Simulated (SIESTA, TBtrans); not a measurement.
# 13 atomic layers of ZnS(001), S-terminated, between Fe(100) leads (relaxed at zero bias, lead layers held): electron transport, part 3 of 4

Aim: how much does the transmission of 13 atomic layers of ZnS(001), S-terminated, between Fe(100) leads (relaxed at zero bias, lead layers held) hang on the level of theory, and what does each level cost? The current runs along the third cell vector; the first and last atoms are layers of the leads.

SIESTA 5.4.2 and TBtrans 5.4.2; PBE, numerical atomic orbitals (DZP), PseudoDojo norm-conserving files converted to PSML; other levels are named step by step (the session's first sound run).

So far. Step 3 (Bulk run of the lead): SIESTA lists orbital radii in bohr. The longest on the lead's atoms, 6.58 bohr, is 3.48 Å, so two such orbitals overlap up to 6.96 Å; the nearest atoms of layers two apart are 10.11 Å apart. The projectors of the pseudopotentials let the Hamiltonian reach a little farther than the overlap. Step 4 (The junction at zero bias, case PBE, DZP, periodic): This run is periodic; the leads' self-energies come in only at the next step.

## (5) T(E) at 0 V, case PBE, DZP, periodic

This step: PBE, numerical atomic orbitals (DZP), PseudoDojo norm-conserving files converted to PSML; Hamiltonian of the periodic cell between leads' self-energies (TBtrans 5.4.2).

With the Hamiltonian fixed, the transmission follows on an energy grid along the real axis; no further self-consistency is needed.

Contents of TBT.fdf:

```
TS.Voltage 0 eV
TBT.HS DEV.TSHS
%block TBT.k
  8 0 0 0.0
  0 8 0 0.0
  0 0 1 0.0
%endblock TBT.k
%block TBT.Contour.line
  from -1.02 eV to 1.02 eV
  delta 0.04 eV
  method mid-rule
%endblock TBT.Contour.line
TBT.T.Bulk true
TBT.DOS.Gf true
TBT.T.Eig 3
TBT.Elecs.Eta 0.0001 eV
%include DEV.fdf
```

Command:

```bash
> OMP_NUM_THREADS=1 mpirun -n 8 tbtrans TBT.fdf > periodic.tbt0.out
```

The program printed:

```text
[set-up: chosen lines alone; mixer, timer, moment and ruler lines and repeats of a warning are left out throughout]
                           *  WELCOME TO TBtrans  *
reinit: Reading from file TBT.fdf
reinit: System Label: DEV
tbt: Number of transport k-points = 34
tbt: Electronic temperature (reference)             =  300.0000 K
tbt: No applied bias
tbt:           >> Electrodes <<
tbt: >> Left
tbt:   Chemical shift                               =    0.000000 eV
tbt:   Electronic temperature                       =  300.000000 K
tbt:   Electrode self-energy imaginary Eta          =  0.1000E-03 eV
tbt: >> Right
tbt:   Chemical shift                               =    0.000000 eV
tbt:   Electronic temperature                       =  300.000000 K
tbt:   Electrode self-energy imaginary Eta          =  0.1000E-03 eV
ts:              >> TBtrans contour <<
 Left principal cell is perfect!
 Right principal cell is perfect!
Region (23): [A]-device
  [ 13 -- 35 ]
  [ 1 -- 12 ]
  [ 13 -- 18 ]
  [ 36 -- 47 ]
  [ 29 -- 35 ]
Region (5): [TRI] device region
tbt: [memory] sum of electrode and sparse: 19.772 MB
tbt: Estimated file size of DEV.TBT_UP.nc: 5.679 MB
[...]
Currents (ensure entire Fermi function window):
Left -> Right, V [V] / I [A]:  0.00000     V /  0.00000     A
Left -> Right, V [V] / P [W]:  0.00000     V /  0.00000     W
[...]
tbt: Estimated file size of DEV.TBT_DN.nc: 5.679 MB
[...]
Currents (ensure entire Fermi function window):
Left -> Right, V [V] / I [A]:  0.00000     V /  0.00000     A
Left -> Right, V [V] / P [W]:  0.00000     V /  0.00000     W
```

Elapsed: 9.4 min, on 8 MPI ranks of Arm Neoverse V1, shared host; peak memory 0.61 GiB.

Numbers from this step:

```yaml
transmission_of_spin_up: 0.01213
transmission_of_spin_down: 0.001762
open_channels_spin_up: 4.151
open_channels_spin_down: 1.904
conductance: 0.007855 G₀
conductance_per_area: 3.80e12 S/m²
thermopower: -41.90 μV/K
```

Each spin. Table of transmission by energy, zero at the Fermi level:

| energy (eV) | up | down |
| --- | --- | --- |
| -1.000 | 9.2e-4 | 1.8e-5 |
| -0.960 | 0.00103 | 1.8e-5 |
| -0.880 | 0.00191 | 1.3e-5 |
| -0.840 | 0.00218 | 1.1e-5 |
| -0.800 | 0.00234 | 9.8e-6 |
| -0.720 | 0.00258 | 1.3e-5 |
| -0.680 | 0.00272 | 1.5e-5 |
| -0.640 | 0.00288 | 1.6e-5 |
| -0.560 | 0.00329 | 1.8e-5 |
| -0.520 | 0.00356 | 1.8e-5 |
| -0.440 | 0.00423 | 1.7e-5 |
| -0.400 | 0.00464 | 1.6e-5 |
| -0.360 | 0.00512 | 1.5e-5 |
| -0.280 | 0.00626 | 2.8e-5 |
| -0.240 | 0.00692 | 9.7e-5 |
| -0.200 | 0.00765 | 7.5e-4 |
| -0.120 | 0.00913 | 0.00147 |
| -0.080 | 0.00993 | 0.00112 |
| -0.040 | 0.0126 | 0.00126 |
| 0.000 | 0.0121 | 0.00176 |
| 0.040 | 0.0138 | 0.00306 |
| 0.080 | 0.0177 | 0.00473 |
| 0.120 | 0.0416 | 0.00805 |
| 0.200 | 0.0139 | 0.0441 |
| 0.240 | 0.0160 | 0.0442 |
| 0.280 | 0.0193 | 0.0603 |
| 0.360 | 0.0236 | 0.00974 |
| 0.400 | 0.0261 | 0.00756 |
| 0.440 | 0.0288 | 0.00370 |
| 0.520 | 0.0350 | 0.00206 |
| 0.560 | 0.0386 | 0.00209 |
| 0.640 | 0.0468 | 0.00408 |
| 0.680 | 0.0510 | 0.00985 |
| 0.720 | 0.0554 | 0.0168 |
| 0.800 | 0.0649 | 0.0221 |
| 0.840 | 0.0701 | 0.0319 |
| 0.880 | 0.0758 | 0.0126 |
| 0.960 | 0.0885 | 0.00727 |
| 1.000 | 0.0955 | 0.0130 |

At the mean Fermi level; k in fractions of b1, b2. Transmission by k, spin up:

| k1 | k2 | weight | t |
| --- | --- | --- | --- |
| -0.375 | 0 | 0.03125 | 1.07e-4 |
| -0.25 | 0 | 0.03125 | 4.31e-4 |
| -0.125 | 0 | 0.03125 | 0.02549 |
| 0 | 0 | 0.01562 | 0.6686 |
| 0.5 | 0 | 0.01562 | 6.88e-5 |
| -0.375 | 0.125 | 0.03125 | 3.67e-6 |
| -0.25 | 0.125 | 0.03125 | 1.47e-5 |
| -0.125 | 0.125 | 0.03125 | 6.89e-4 |
| 0 | 0.125 | 0.03125 | 0.02592 |
| 0.125 | 0.125 | 0.03125 | 6.89e-4 |
| 0.25 | 0.125 | 0.03125 | 1.47e-5 |
| 0.375 | 0.125 | 0.03125 | 3.67e-6 |
| 0.5 | 0.125 | 0.03125 | 3.11e-6 |
| -0.375 | 0.25 | 0.03125 | 4.95e-7 |
| -0.25 | 0.25 | 0.03125 | 8.97e-7 |
| -0.125 | 0.25 | 0.03125 | 1.45e-5 |
| 0 | 0.25 | 0.03125 | 4.15e-4 |
| 0.125 | 0.25 | 0.03125 | 1.45e-5 |
| 0.25 | 0.25 | 0.03125 | 8.97e-7 |
| 0.375 | 0.25 | 0.03125 | 4.95e-7 |
| 0.5 | 0.25 | 0.03125 | 6.56e-7 |
| -0.375 | 0.375 | 0.03125 | 1.12e-5 |
| -0.25 | 0.375 | 0.03125 | 4.90e-7 |
| -0.125 | 0.375 | 0.03125 | 3.74e-6 |
| 0 | 0.375 | 0.03125 | 1.08e-4 |
| 0.125 | 0.375 | 0.03125 | 3.74e-6 |
| 0.25 | 0.375 | 0.03125 | 4.90e-7 |
| 0.375 | 0.375 | 0.03125 | 1.12e-5 |
| 0.5 | 0.375 | 0.03125 | 3.35e-6 |
| -0.375 | 0.5 | 0.03125 | 3.39e-6 |
| -0.25 | 0.5 | 0.03125 | 6.59e-7 |
| -0.125 | 0.5 | 0.03125 | 3.09e-6 |
| 0 | 0.5 | 0.01562 | 6.96e-5 |
| 0.5 | 0.5 | 0.01562 | 6.13e-6 |

Mulliken DOS an atom, spin up over height of the atomic layer and energy from the Fermi level.

Values in states/eV, 12 rows by 16 columns, each cell a mean:
```
0.15 0.12 0.08 0.07 0.03 0.02 0.03 0.02 0.03 0.02 0.03 0.07 0.09 0.12 0.15 0.15
0.14 0.11 0.07 0.05 0.03 0.02 0.02 0.01 0.02 0.02 0.03 0.05 0.07 0.11 0.13 0.14
0.14 0.11 0.06 0.04 0.02 0.01 0.01 0.01 0.01 0.01 0.02 0.04 0.06 0.10 0.14 0.16
0.16 0.11 0.06 0.04 0.02 0.01 0.01 0.01 0.01 0.01 0.02 0.03 0.06 0.10 0.15 0.18
0.19 0.13 0.07 0.03 0.01 0.01 0.01 0.00 0.01 0.01 0.01 0.03 0.06 0.12 0.18 0.24
0.35 0.20 0.09 0.04 0.02 0.01 0.01 0.01 0.01 0.01 0.02 0.04 0.09 0.26 0.41 0.64
0.54 0.27 0.11 0.04 0.02 0.01 0.00 0.00 0.00 0.01 0.01 0.03 0.10 0.26 0.48 0.74
0.68 0.32 0.12 0.04 0.01 0.01 0.00 0.00 0.00 0.01 0.01 0.03 0.10 0.30 0.59 0.86
0.76 0.37 0.12 0.03 0.01 0.00 0.00 0.00 0.00 0.00 0.01 0.03 0.11 0.35 0.69 0.79
0.88 0.47 0.13 0.03 0.01 0.00 0.00 0.00 0.00 0.00 0.01 0.03 0.12 0.44 0.83 0.87
1.02 0.61 0.15 0.04 0.01 0.00 0.00 0.00 0.00 0.00 0.01 0.03 0.13 0.55 0.97 1.01
1.65 0.71 0.15 0.03 0.01 0.00 0.00 0.00 0.00 0.00 0.01 0.04 0.15 0.80 1.64 2.04
```
Columns: height of the atomic layer (Å) from 9.18 to 32.1 (not evenly spaced); rows upwards: energy from the Fermi level (eV) from -1 to 1.

At the mean Fermi level; k in fractions of b1, b2. Transmission by k, spin down:

| k1 | k2 | weight | t |
| --- | --- | --- | --- |
| -0.375 | 0 | 0.03125 | 2.27e-4 |
| -0.25 | 0 | 0.03125 | 1.09e-6 |
| -0.125 | 0 | 0.03125 | 0.02648 |
| 0 | 0 | 0.01562 | 6.11e-5 |
| 0.5 | 0 | 0.01562 | 9.19e-5 |
| -0.375 | 0.125 | 0.03125 | 1.60e-5 |
| -0.25 | 0.125 | 0.03125 | 2.85e-7 |
| -0.125 | 0.125 | 0.03125 | 2.26e-6 |
| 0 | 0.125 | 0.03125 | 0.02559 |
| 0.125 | 0.125 | 0.03125 | 2.26e-6 |
| 0.25 | 0.125 | 0.03125 | 2.85e-7 |
| 0.375 | 0.125 | 0.03125 | 1.60e-5 |
| 0.5 | 0.125 | 0.03125 | 3.45e-5 |
| -0.375 | 0.25 | 0.03125 | 2.59e-6 |
| -0.25 | 0.25 | 0.03125 | 1.08e-6 |
| -0.125 | 0.25 | 0.03125 | 9.07e-8 |
| 0 | 0.25 | 0.03125 | 2.28e-4 |
| 0.125 | 0.25 | 0.03125 | 9.07e-8 |
| 0.25 | 0.25 | 0.03125 | 1.08e-6 |
| 0.375 | 0.25 | 0.03125 | 2.59e-6 |
| 0.5 | 0.25 | 0.03125 | 4.57e-5 |
| -0.375 | 0.375 | 0.03125 | 0.001512 |
| -0.25 | 0.375 | 0.03125 | 3.98e-6 |
| -0.125 | 0.375 | 0.03125 | 1.23e-5 |
| 0 | 0.375 | 0.03125 | 1.90e-4 |
| 0.125 | 0.375 | 0.03125 | 1.23e-5 |
| 0.25 | 0.375 | 0.03125 | 3.98e-6 |
| 0.375 | 0.375 | 0.03125 | 0.001512 |
| 0.5 | 0.375 | 0.03125 | 4.63e-5 |
| -0.375 | 0.5 | 0.03125 | 4.74e-5 |
| -0.25 | 0.5 | 0.03125 | 2.42e-4 |
| -0.125 | 0.5 | 0.03125 | 1.76e-5 |
| 0 | 0.5 | 0.01562 | 5.20e-5 |
| 0.5 | 0.5 | 0.01562 | 3.22e-5 |

Mulliken DOS an atom, spin down over height of the atomic layer and energy from the Fermi level.

log10 of the mean of each cell in states/eV. Values, 12 rows by 16 columns:
```
-0.3 -0.3 -1.4 -1.5 -1.8 -1.9 -1.8 -2.0 -1.8 -2.0 -1.8 -1.6 -1.4 -0.4 -0.3 -0.3
-0.6 -0.4 -1.5 -1.6 -1.7 -1.8 -1.6 -1.8 -1.6 -1.9 -1.7 -1.7 -1.5 -0.4 -0.5 -0.4
-0.7 -0.4 -1.5 -1.8 -2.1 -2.4 -2.4 -2.6 -2.3 -2.4 -2.2 -1.8 -1.5 -0.5 -0.6 -0.5
-0.6 -0.3 -1.0 -1.2 -1.7 -2.0 -2.2 -2.4 -2.2 -2.1 -1.7 -1.2 -1.0 -0.4 -0.6 -0.7
-0.4 -0.1 -0.6 -0.8 -1.4 -1.7 -1.9 -2.0 -1.9 -1.8 -1.5 -0.9 -0.7 -0.2 -0.4 -0.7
-0.3  0.0 -0.7 -1.0 -1.5 -1.8 -2.0 -2.2 -2.0 -1.9 -1.5 -1.0 -0.7  0.0 -0.2 -0.5
-0.2  0.0 -0.9 -1.2 -1.7 -2.2 -2.5 -2.6 -2.5 -2.2 -1.8 -1.2 -0.9  0.0 -0.1 -0.5
-0.3 -0.3 -0.9 -1.3 -1.9 -2.4 -2.7 -2.9 -2.8 -2.4 -1.9 -1.4 -1.0 -0.3 -0.3 -0.3
-0.2 -0.3 -1.1 -1.5 -2.1 -2.7 -3.1 -3.4 -3.2 -2.7 -2.2 -1.6 -1.2 -0.4 -0.2 -0.2
-0.1 -0.2 -1.1 -1.5 -2.1 -2.7 -3.1 -3.3 -3.2 -2.7 -2.2 -1.6 -1.2 -0.3 -0.1  0.0
-0.1 -0.2 -1.1 -1.6 -2.1 -2.6 -3.1 -3.3 -3.2 -2.6 -2.2 -1.6 -1.2 -0.2 -0.1  0.0
 0.0 -0.2 -1.2 -1.6 -2.1 -2.7 -3.1 -3.4 -3.2 -2.7 -2.2 -1.6 -1.2 -0.2  0.0  0.1
```
Columns: height of the atomic layer (Å) from 9.18 to 32.1 (not evenly spaced); rows upwards: energy from the Fermi level (eV) from -1 to 1.

Each spin. Table of open channels of the lead by energy, zero at the Fermi level:

| energy (eV) | up | down |
| --- | --- | --- |
| -1.000 | 5.86 | 4.54 |
| -0.920 | 5.67 | 4.90 |
| -0.880 | 5.58 | 5.72 |
| -0.800 | 5.20 | 5.10 |
| -0.720 | 4.96 | 5.23 |
| -0.640 | 5.02 | 5.47 |
| -0.600 | 4.90 | 5.10 |
| -0.520 | 4.71 | 3.98 |
| -0.440 | 4.46 | 3.67 |
| -0.360 | 4.28 | 3.36 |
| -0.320 | 4.28 | 3.04 |
| -0.240 | 4.59 | 2.40 |
| -0.160 | 4.21 | 2.09 |
| -0.120 | 4.34 | 2.03 |
| -0.040 | 3.96 | 1.90 |
| 0.000 | 4.15 | 1.90 |
| 0.040 | 4.03 | 1.84 |
| 0.120 | 3.17 | 1.78 |
| 0.160 | 2.86 | 1.47 |
| 0.240 | 2.23 | 1.34 |
| 0.320 | 2.24 | 1.47 |
| 0.360 | 2.02 | 1.47 |
| 0.440 | 1.95 | 1.66 |
| 0.520 | 2.17 | 1.81 |
| 0.600 | 2.17 | 2.31 |
| 0.640 | 2.17 | 2.31 |
| 0.720 | 2.17 | 2.31 |
| 0.800 | 2.17 | 2.56 |
| 0.880 | 2.17 | 2.81 |
| 0.920 | 2.17 | 3.18 |
| 1.000 | 2.17 | 3.99 |

Each spin; device region. Density of states against energy, zero at the Fermi level; read off at these points; values in states/eV:

| energy (eV) | up | down |
| --- | --- | --- |
| -1.000 | 17.8 | 9.76 |
| -0.920 | 13.8 | 10.8 |
| -0.880 | 15.8 | 9.78 |
| -0.800 | 9.68 | 8.83 |
| -0.720 | 9.32 | 9.70 |
| -0.640 | 8.59 | 8.79 |
| -0.600 | 8.03 | 8.08 |
| -0.520 | 7.54 | 7.36 |
| -0.440 | 6.89 | 5.99 |
| -0.360 | 6.79 | 6.25 |
| -0.320 | 7.00 | 7.13 |
| -0.240 | 6.25 | 5.33 |
| -0.160 | 5.98 | 8.94 |
| -0.120 | 5.52 | 10.4 |
| -0.040 | 5.66 | 7.18 |
| 0.000 | 4.52 | 11.8 |
| 0.040 | 4.11 | 9.14 |
| 0.080 | 7.14 | 7.27 |
| 0.120 | 3.54 | 6.87 |
| 0.160 | 2.74 | 11.7 |
| 0.240 | 2.11 | 3.93 |
| 0.320 | 2.07 | 8.66 |
| 0.360 | 1.87 | 4.60 |
| 0.440 | 1.79 | 3.57 |
| 0.520 | 1.81 | 3.16 |
| 0.600 | 1.71 | 3.48 |
| 0.640 | 1.73 | 3.59 |
| 0.720 | 1.76 | 3.81 |
| 0.800 | 1.81 | 4.34 |
| 0.880 | 1.91 | 4.76 |
| 0.920 | 1.99 | 5.28 |
| 1.000 | 2.30 | 6.86 |

The eigenchannel transmission by energy, zero at the Fermi level:

| energy (eV) | channel 1 up | channel 2 up | channel 1 down |
| --- | --- | --- | --- |
| -1.000 | 9.2e-4 | 3.7e-6 | 1.8e-5 |
| -0.920 | 0.00115 | 2.2e-6 | 1.6e-5 |
| -0.880 | 0.00190 | 2.3e-6 | 1.2e-5 |
| -0.800 | 0.00233 | 1.8e-6 | 8.8e-6 |
| -0.720 | 0.00258 | 1.5e-6 | 1.2e-5 |
| -0.640 | 0.00287 | 1.6e-6 | 1.5e-5 |
| -0.600 | 0.00307 | 1.2e-6 | 1.6e-5 |
| -0.520 | 0.00356 | 1.2e-6 | 1.7e-5 |
| -0.440 | 0.00423 | 1.2e-6 | 1.6e-5 |
| -0.360 | 0.00512 | 1.2e-6 | 1.4e-5 |
| -0.320 | 0.00566 | 1.2e-6 | 1.7e-5 |
| -0.240 | 0.00692 | 1.6e-6 | 9.6e-5 |
| -0.160 | 0.00844 | 1.5e-6 | 0.00371 |
| -0.120 | 0.00913 | 1.6e-6 | 0.00147 |
| -0.040 | 0.0126 | 2.2e-6 | 0.00126 |
| 0.000 | 0.0121 | 2.5e-6 | 0.00176 |
| 0.040 | 0.0138 | 2.7e-6 | 0.00306 |
| 0.120 | 0.0416 | 3.3e-6 | 0.00805 |
| 0.160 | 0.0130 | 3.6e-6 | 0.0601 |
| 0.240 | 0.0160 | 4.4e-6 | 0.0442 |
| 0.320 | 0.0214 | 5.4e-6 | 0.0201 |
| 0.360 | 0.0236 | 6.0e-6 | 0.00974 |
| 0.440 | 0.0288 | 7.7e-6 | 0.00370 |
| 0.520 | 0.0350 | 9.9e-6 | 0.00206 |
| 0.600 | 0.0426 | 1.3e-5 | 0.00256 |
| 0.640 | 0.0467 | 1.5e-5 | 0.00408 |
| 0.720 | 0.0554 | 2.0e-5 | 0.0168 |
| 0.800 | 0.0649 | 2.8e-5 | 0.0221 |
| 0.880 | 0.0757 | 4.1e-5 | 0.0126 |
| 0.920 | 0.0818 | 5.2e-5 | 0.00739 |
| 1.000 | 0.0954 | 8.0e-5 | 0.0130 |

The conductance is 0.00786 G0. That is a thermal mean; T at the Fermi level itself gives 0.00695 G0. The largest eigenchannels at the Fermi level pass 0.012 and 0.0018 (means over the transverse mesh). The thermopower is negative, since T(E) rises through the Fermi level. A single transverse k-point gives 75 % of T at the Fermi level, so the value hangs on the mesh. By hand: With G0 = 2e²/h = 77.48 µS, G = 0.00786 × 77.48 µS = 0.609 µS, a resistance of 1.64 MΩ a cell. Per area that is a resistance of 0.263 Ω µm². The largest transmission for spin up lies at normal incidence, 0.67. The largest transmission for spin down lies at k = (-0.12, 0.00), 0.026.

## (6) Self-consistent junction, 0 V, case basis SZP

This step: PBE, numerical atomic orbitals (SZP), PseudoDojo norm-conserving files converted to PSML; periodic run of the junction (SIESTA 5.4.2).

Changed here: basis SZP. A smaller basis is cheaper as a rule and a larger one more complete; the conductance shows what that is worth. The electrode was run again at this level first.

Contents of DEV.fdf:

```
SystemLabel DEV
NumberOfAtoms 47
NumberOfSpecies 3
%block ChemicalSpeciesLabel
  1 26 Fe
  2 16 S
  3 30 Zn
%endblock ChemicalSpeciesLabel
LatticeConstant 1.0 Ang
%block LatticeVectors
  4.002224 0.000000 0.000000
  0.000000 4.002224 0.000000
  0.000000 0.000000 41.250048
%endblock LatticeVectors
AtomicCoordinatesFormat Ang
%block AtomicCoordinatesAndAtomicSpecies
  0.000000 0.000000 0.707500 1
  2.001112 2.001112 0.707500 1
  2.001112 0.000000 2.122500 1
  0.000000 2.001112 2.122500 1
  0.000000 0.000000 3.537500 1
  2.001112 2.001112 3.537500 1
  2.001112 0.000000 4.952500 1
  0.000000 2.001112 4.952500 1
  0.000000 0.000000 6.367500 1
  2.001112 2.001112 6.367500 1
  2.001112 0.000000 7.782500 1
  0.000000 2.001112 7.782500 1
  0.000000 -0.000000 9.184347 1
  2.001112 2.001112 9.184659 1
  2.001112 0.000000 10.601529 1
  0.000000 2.001112 10.662586 1
  -0.000000 0.000000 11.969353 2
  2.001112 -0.000000 13.400583 3
  2.001112 2.001112 14.665884 2
  -0.000000 2.001112 15.981247 3
  0.000000 0.000000 17.285964 2
  2.001112 0.000000 18.606121 3
  2.001112 2.001112 19.918472 2
  -0.000000 2.001112 21.233911 3
  0.000000 0.000000 22.550927 2
  2.001112 -0.000000 23.857553 3
  2.001112 2.001112 25.170411 2
  0.000000 2.001112 26.437065 3
  0.000000 0.000000 27.866274 2
  2.001112 0.000000 29.169276 1
  0.000000 2.001112 29.233770 1
  0.000000 0.000000 30.654161 1
  2.001112 2.001112 30.653930 1
  2.001112 -0.000000 32.058117 1
  -0.000000 2.001112 32.061525 1
  0.000000 0.000000 33.467548 1
  2.001112 2.001112 33.467548 1
  2.001112 0.000000 34.882548 1
  0.000000 2.001112 34.882548 1
  0.000000 0.000000 36.297548 1
  2.001112 2.001112 36.297548 1
  2.001112 0.000000 37.712548 1
  0.000000 2.001112 37.712548 1
  0.000000 0.000000 39.127548 1
  2.001112 2.001112 39.127548 1
  2.001112 0.000000 40.542548 1
  0.000000 2.001112 40.542548 1
%endblock AtomicCoordinatesAndAtomicSpecies
%block DM.InitSpin
  1 2.50
  2 2.50
  3 2.50
  4 2.50
  5 2.50
  6 2.50
  7 2.50
  8 2.50
  9 2.50
  10 2.50
  11 2.50
  12 2.50
  13 2.50
  14 2.50
  15 2.50
  16 2.50
  30 2.50
  31 2.50
  32 2.50
  33 2.50
  34 2.50
  35 2.50
  36 2.50
  37 2.50
  38 2.50
  39 2.50
  40 2.50
  41 2.50
  42 2.50
  43 2.50
  44 2.50
  45 2.50
  46 2.50
  47 2.50
%endblock DM.InitSpin
XC.Functional GGA
XC.Authors PBE
PAO.BasisSize SZP
PAO.EnergyShift 0.01 Ry
PAO.SplitNorm 0.15
Mesh.Cutoff 300 Ry
ElectronicTemperature 300 K
Spin polarized
MaxSCFIterations 200
SCF.MustConverge true
SCF.DM.Tolerance 0.0001
SCF.H.Tolerance 0.001 eV
SCF.Mixer.Method Pulay
SCF.Mixer.Weight 0.05
SCF.Mixer.History 10
WriteMullikenPop 1
%block kgrid.MonkhorstPack
  6 0 0 0.0
  0 6 0 0.0
  0 0 2 0.0
%endblock kgrid.MonkhorstPack
%block TS.Elecs
  Left
  Right
%endblock TS.Elecs
%block TS.Elec.Left
  HS ELEC.TSHS
  DM-init bulk
  chemical-potential Left
  semi-inf-direction -A3
  electrode-position 1
  bulk true
  Eta 0.0001 eV
  Out-of-core true
  tbt.Out-of-core false
%endblock TS.Elec.Left
%block TS.Elec.Right
  HS ELEC.TSHS
  DM-init bulk
  chemical-potential Right
  semi-inf-direction +A3
  electrode-position end -1
  bulk true
  Eta 0.0001 eV
  Out-of-core true
  tbt.Out-of-core false
%endblock TS.Elec.Right
%block TS.ChemPots
  Left
  Right
%endblock TS.ChemPots
%block TS.ChemPot.Left
  mu V/2
  contour.eq
    begin
      C-Left
      T-Left
    end
%endblock TS.ChemPot.Left
%block TS.Contour.C-Left
  part circle
  from -150.0 eV + V/2 to -10 kT + V/2
  points 40
  method g-legendre
%endblock TS.Contour.C-Left
%block TS.Contour.T-Left
  part tail
  from prev to inf
  points 10
  method g-fermi
%endblock TS.Contour.T-Left
%block TS.ChemPot.Right
  mu -V/2
  contour.eq
    begin
      C-Right
      T-Right
    end
%endblock TS.ChemPot.Right
%block TS.Contour.C-Right
  part circle
  from -150.0 eV - V/2 to -10 kT - V/2
  points 40
  method g-legendre
%endblock TS.Contour.C-Right
%block TS.Contour.T-Right
  part tail
  from prev to inf
  points 10
  method g-fermi
%endblock TS.Contour.T-Right
TS.Elecs.Neglect.Principal true
TS.Contours.Eq.Pole 2.5 eV
%block TS.Contours.nEq
  neq
%endblock TS.Contours.nEq
%block TS.Contour.nEq.neq
  part line
  from -|V|/2 - 5 kT to |V|/2 + 5 kT
  delta 0.02 eV
  method mid-rule
%endblock TS.Contour.nEq.neq
Diag.ParallelOverK true
SaveElectrostaticPotential true
DM.UseSaveDM true
SolutionMethod diagon
TS.HS.Save true
```

Command:

```bash
> OMP_NUM_THREADS=1 mpirun -n 8 siesta DEV.fdf > szp.scf0.out
```

The program printed:

```text
[...]
initatomlists: Number of atoms, orbitals, and projectors:     47   583   846
siesta: k-grid: Number of k-points = 46
Attempting to read DM from file... Failed...
InitMesh: MESH = 48 x 48 x 432 = 995328
[...]
iscf     Eharris(eV)        E_KS(eV)     FreeEng(eV)     dDmax    Ef(eV) dHmax(eV)
[...]
scf:   63  -152127.528478  -152127.528482  -152127.617720  0.000009 -2.709026  0.001513
   scf:   64  -152127.528509  -152127.528495  -152127.617720  0.000055 -2.709026  0.001331
   scf:   65  -152127.528549  -152127.528522  -152127.617721  0.000116 -2.708983  0.001143
   scf:   66  -152127.528552  -152127.528537  -152127.617722  0.000074 -2.708951  0.000912
[...]
SCF Convergence by DM+H criterion
max |DM_out - DM_in|         :     0.0000737962
max |H_out - H_in|      (eV) :     0.0009120469
SCF cycle converged after 66 iterations
siesta:         Total = -152127.528537
siesta:         Fermi =      -2.708951
Job completed
```

The job ended after 15 min (8 MPI ranks; peak memory 2.3 GiB).

This step gave:

```
free energy  : -152127.6177 eV
Fermi energy : -2.709 eV
orbitals     : 583
```

Mulliken moment by element, in μB:

| element | atoms | mean | spread (r.m.s.) | least | largest |
| --- | --- | --- | --- | --- | --- |
| Fe | 34 | 2.21 | 0.17 | 2.10 | 2.74 |
| S | 7 | 0.01 | 0.01 | 0.00 | 0.02 |
| Zn | 6 | 0.00 | 0.00 | -0.01 | 0.00 |

The atoms farthest from the mean of their element:

| atom | x, y, z (Å) | Mulliken moment (μB) |
| --- | --- | --- |
| Fe30 | 2.00, 0.00, 29.17 | 2.74 |
| Fe16 | 0.00, 2.00, 10.66 | 2.74 |
| Fe31 | 0.00, 2.00, 29.23 | 2.48 |
| Fe15 | 2.00, 0.00, 10.60 | 2.48 |
| Fe33 | 2.00, 2.00, 30.65 | 2.36 |
| Fe14 | 2.00, 2.00, 9.18 | 2.35 |
| Fe37 | 2.00, 2.00, 33.47 | 2.10 |
| Fe3 | 2.00, 0.00, 2.12 | 2.10 |

The largest force on an atom between the electrode layers is 0.55 eV/Å.

[end of part 3 of 4]

[Logs are printed without paths, hosts, clocks, repeated set-up lines and the standing remarks that a program may print on its own settings, such as how far it seeks lower states.]

[Hosts, paths, dates, database ids (printed as entryN), source tags and the programs' standing remarks are cut or masked in the printed files.]

[The hand estimate by Mott's formula is printed only where it lies within 25 % of the full integral.]
